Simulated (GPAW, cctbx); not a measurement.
# How far are the atoms of CsTl from free atoms?

Aim: compute the bonding part of the density of CsTl, find which reflections carry it, and see how it biases an ordinary refinement.

The start was made by putting kin elements into a known structure type; the compound need not exist, or be stable, in this form. All numbers below are calculated.

## 1. Find the equilibrium geometry

The density hangs on the geometry, so cell and atoms are relaxed first, with the symmetry held. The cutoff is set higher than for the density because stress converges slowly with plane waves.

Settings: GPAW 26.7.0, PBE, 570 eV, 5×5×2 k-points (along the axes of the calculation cell), Fermi–Dirac width 0.1 eV, BFGS to 0.03 eV/Å.

```text
cell
1.0
     4.843000000    0.000000000    0.000000000
    -2.421500000    4.194161031    0.000000000
     0.000000000    0.000000000   16.493000000
Tl Cs
2 2
Direct
0.000000000 0.000000000 0.500000000
0.000000000 0.000000000 0.000000000
0.666666667 0.333333333 0.750000000
0.333333333 0.666666667 0.250000000
```

```console
$ OMP_NUM_THREADS=1 mpirun -n 4 gpaw python run.py > gpaw.log
```

```text
BFGS:    0       -5.289797        0.875330
BFGS:    1       -5.304065        0.874590
BFGS:    2       -5.473356        0.866148
BFGS:    3       -5.638230        0.843528
...
BFGS:    7       -6.119075        0.307294
BFGS:    8       -6.151054        0.049486
BFGS:    9       -6.151459        0.019725
cell  4.3560 4.3560 12.5803  90.00 90.00 120.00
volume 206.725 A^3, largest force 0.000 eV/A, largest stress 0.06 GPa
```

The cell moved far, while the k-mesh and basis were chosen for the start, so the final shape may be somewhat biased.

After 9 steps the volume has changed by -38.3 % and the energy by -0.862 eV; the largest stress left is 0.06 GPa. It took 3.1 min on 4 cores of Intel(R) Xeon(R) Platinum 8488C (Sapphire Rapids) (shared host), peak memory 1.1 GiB.

Relaxed structure: P6_3/mmc (no. 194), a = 4.3560 Å, b = 4.3560 Å, c = 12.5803 Å, α = 90.00°, β = 90.00°, γ = 120.00°.

```csv
atom,mult.,x,y,z
Tl1,2,0,0,1/2
Cs1,2,2/3,1/3,3/4
```

## 2. Density and charge transfer

X-rays see the whole electron density, so the PAW density is rebuilt with its core regions. Subtracting spherical free atoms from the same code cancels the cores and leaves the deformation density Δρ, the part due to bonding.

Settings: PBE, 450 eV, 6×6×2 k-points (along the axes of the calculation cell), Fermi–Dirac width 0.1 eV; primitive cell of 4 atoms.

```console
$ OMP_NUM_THREADS=1 mpirun -n 4 gpaw python run.py > gpaw.log
```

```text
|iter:   1|       0s |   -6.737456 | -0.49 |       |
|iter:   2|       1s |   -6.612983 | -2.52 | -1.29 |
|iter:   3|       2s |   -6.022232 | -1.73 | -1.33 |
...
|iter:   9|       7s |   -6.010680c| -6.52 | -3.85 |
|iter:  10|       8s |   -6.010673c| -7.17 | -4.34c|
|iter:  11|       8s |   -6.010676c| -7.54c| -5.07c|
```

```text
grid (48, 48, 126)  electrons 272.000  moved by bonding 0.435 e
deformation density beyond 0.5 A of the nuclei: max 0.014, min -0.023 e/A^3
atom        x       y       z   Voronoi charge  moment
Tl1    0.0000  0.0000  0.5000     -0.129       0.00
Tl2    0.0000  0.0000  0.0000     -0.129       0.00
Cs3    0.6667  0.3333  0.7500      0.129       0.00
Cs4    0.3333  0.6667  0.2500      0.129       0.00
mean inner potential of superposed free atoms 13.043 V
total magnetic moment 0.000 muB
```

Deformation density in a plane through the shortest contact of the Tl atom at the origin, in 0.01 e/Å³ (clipped at ±99); x from -1.6 to 5.6 Å, y from 2.4 down to -2.4 Å:

```text
  0   0   0   0   0   0   0   0   0   1   1   1   0   0   0   0
  0   0   0   0   0   1   1   0   0   1   1   0   0   0  -1  -1
  0   1   1   0   0   0   1   0   0   0   0   0   0   0  -1  -1
  1   1   1   0   0   0   0   0   0   0   0   0   0   0   0   0
  1   1  -1  -1  -2  -1   0   0   0   0  -1  -1  -1   0   0   0
  1   1  -1   .  -1  -2   0   0   0  -1  -1  -1   .  -1   0   0
  1   0  -1   .   .  -2   1   1   0   0  -1   .   .  -1   0   0
  1   0  -1   .  -1  -2   1   1   0   0  -1  -1   .  -1  -1   0
  0   0  -2  -1  -2   0   1   1   0   0   0   0  -1  -1  -1   0
  0   0   0   0   0   1   1   0   0   0   0   0   0   0   0   0
  1   1   0   0   1   1   0   0   0  -1  -1   0   0   0   0   0
  0   1   0   0   0   0   0   0   0  -1  -1   0   0   0   0   0
  0   0   0   0   0   0   0   0   0   0   0   0   0   0   0   0
```

Atoms in or within 0.15 Å of the plane: Tl (0.0, 0.0), Cs (4.0, 0.0) Å. Dots mark points within about 0.45 Å of a nucleus; large values next to them are atomic features.

Tl gains most (-0.13 e) and Cs loses most (+0.13 e), as electronegativity suggests. Along the shortest contact from the Tl atom at the map's origin, Tl–Cs at 4.03 Å, Δρ is 0.00 e/Å³ at the midpoint: little piles up between the atoms, as is usual in a metallic crystal, which this run finds. Point values carry grid noise of about 0.01 e/Å³. The run needed 11 iterations, 16 s.

## 3. From the density to structure factors

The Fourier components of Δρ, added to those of the free atoms, give the static X-ray structure factors; the Mott–Bethe relation turns them into the Fourier components V of the potential that fast electrons feel.

```text
static structure factors of the conventional cell: F in electrons, V (Mott-Bethe) in volts
   h  k  l      d  |F| table  |F| free   |F| DFT   change   |V| free  |V| DFT  change %
   0  0  2  6.2901    52.608    52.398    52.687    0.290     0.349    0.603     72.8
   1  0  0  3.7724   100.132   100.064   100.060   -0.005     2.188    2.190      0.1
   1  0  1  3.6134    83.286    83.314    83.296   -0.018     3.459    3.464      0.1
   1  0  2  3.2352   192.072   192.042   191.903   -0.138     5.792    5.824      0.6
   0  0  4  3.1451   237.734   237.715   237.422   -0.292     7.519    7.583      0.9
   1  0  3  2.8046    78.568    78.592    78.634    0.042     2.907    2.900     -0.3
   1  0  4  2.4157    93.104    93.020    92.881   -0.139     1.809    1.827      1.0
   1  1  0  2.1780   216.798   216.799   216.748   -0.051     5.806    5.811      0.1
   0  0  6  2.0967    48.632    48.496    48.396   -0.100     0.342    0.351      2.8
   1  0  5  2.0932    71.675    71.736    71.754    0.018     2.286    2.284     -0.1
   1  1  2  2.0581    48.470    48.332    48.333    0.001     0.345    0.344     -0.0
   2  0  0  1.8862    87.433    87.328    87.353    0.024     1.552    1.550     -0.1
   2  0  1  1.8654    68.667    68.729    68.709   -0.020     2.047    2.049      0.1
   1  0  6  1.8327   165.422   165.388   165.384   -0.004     3.843    3.844      0.0
```

The largest X-ray change is -0.29 e on 004, 0.1 % of |F|. For electrons V goes as (Z − F)/g², so a change of F counts against Z − F, which is small at low angle and wherever the atoms' terms cancel: |V| of 002 moves by +72.8 % (0.35 to 0.60 V) against +0.6 % in |F|. The tabulated Hartree–Fock atoms differ from the free DFT atoms by up to 0.21 e, so the choice of reference atom matters too.

## 4. Which functional?

The same geometry is run with other functionals, to see whether the bonding signal is larger than the spread between approximations. Free atoms are LDA for LDA and PBE otherwise; meta-GGAs and hybrids keep PBE cores. Any other changed setting is in the row's label.

```csv
run,ΔF 004 (e),ΔF 002 (e),ΔF 104 (e),q(Tl) (e),moved (e),time
PBE,-0.292,+0.290,-0.139,-0.129,0.435,16 s
LDA,-0.286,+0.282,-0.133,-0.123,0.421,22 s
r2SCAN,-0.319,+0.370,-0.136,-0.165,0.510,44 s
```

At the base's settings ΔF(004) spans -0.319 to -0.286 e, a spread of 11 % of the PBE value; over the three listed reflections the spread is at most 30 %, so the sign holds and the size hangs on the functional. Times are from shared hosts.

## 5. What a spherical-atom refinement makes of it

Routine crystallography fits spherical atoms. To see the bias, intensities are simulated from tabulated atoms plus the DFT change ΔF, so that bonding alone can misfit (6414 reflections of the full sphere, merged to the counts below, to 0.5 Å, 1.5 % proportional noise plus counting noise, assumed isotropic U as listed, Δρ smeared by the mean U) and refined with cctbx over different ranges.

| range | data | R1 | GooF | U Tl1 (true 0.0022) | U Cs1 (true 0.0025) | largest shift (Å) | Δρ max, min (e/Å³) |
| --- | --- | --- | --- | --- | --- | --- | --- |
| all data | 377 | 0.0026 | 0.96 | 0.0022 | 0.0025 | 0.0000 | 0.40, -0.26 |
| low resolution, d > 0.84 | 93 | 0.0030 | 1.08 | 0.0023 | 0.0026 | 0.0000 | 0.17, -0.17 |
| high order, d < 0.75 | 251 | 0.0023 | 0.92 | 0.0022 | 0.0025 | 0.0000 | 0.27, -0.31 |
| occupancies free, d > 0.7 | 152 | 0.0028 | 1.04 | 0.0022 | 0.0025 | 0.0000 | 0.23, -0.19 |

With all data GooF is 0.96, so at this noise the bonding hardly shows; the top residual peak lies 2.52 Å from Tl and 2.52 Å from Tl. No U is off by more than 3 s.u. at low resolution. Symmetry fixes every coordinate, so the shifts are zero by construction. With Tl1 held at 1 and the scale free, the other occupancies refine to Cs1 1.000(0.001), within three s.u. of full.

## 6. Answer

Bonding moves 0.43 e in the primitive cell of CsTl and changes the structure factors of the conventional cell in the table above by at most 0.29 e (004, 0.1 %), and among reflections above 2 % of the strongest by up to 0.6 % (002). The shortest bond, Tl–Cs, has Δρ = 0.00 e/Å³ at its midpoint, with no localised bond charge. At the base's settings ΔF(004) spans -0.319 to -0.286 e, a spread of 11 % of the PBE value; over the three listed reflections the spread is at most 30 %, so the sign holds and the size hangs on the functional. With all data GooF is 0.96, so at this noise the bonding hardly shows. Limits: static density, frozen cores, no spin–orbit coupling.

[Outputs are excerpts: Python notices, other lines and further rows are left out; steps that failed or that the build refused (PBEsol, TPSS) are not shown.]

[Logs are printed without paths, hosts, clocks, repeated set-up lines and the standing remarks that a program may print on its own settings, such as how far it seeks lower states.]
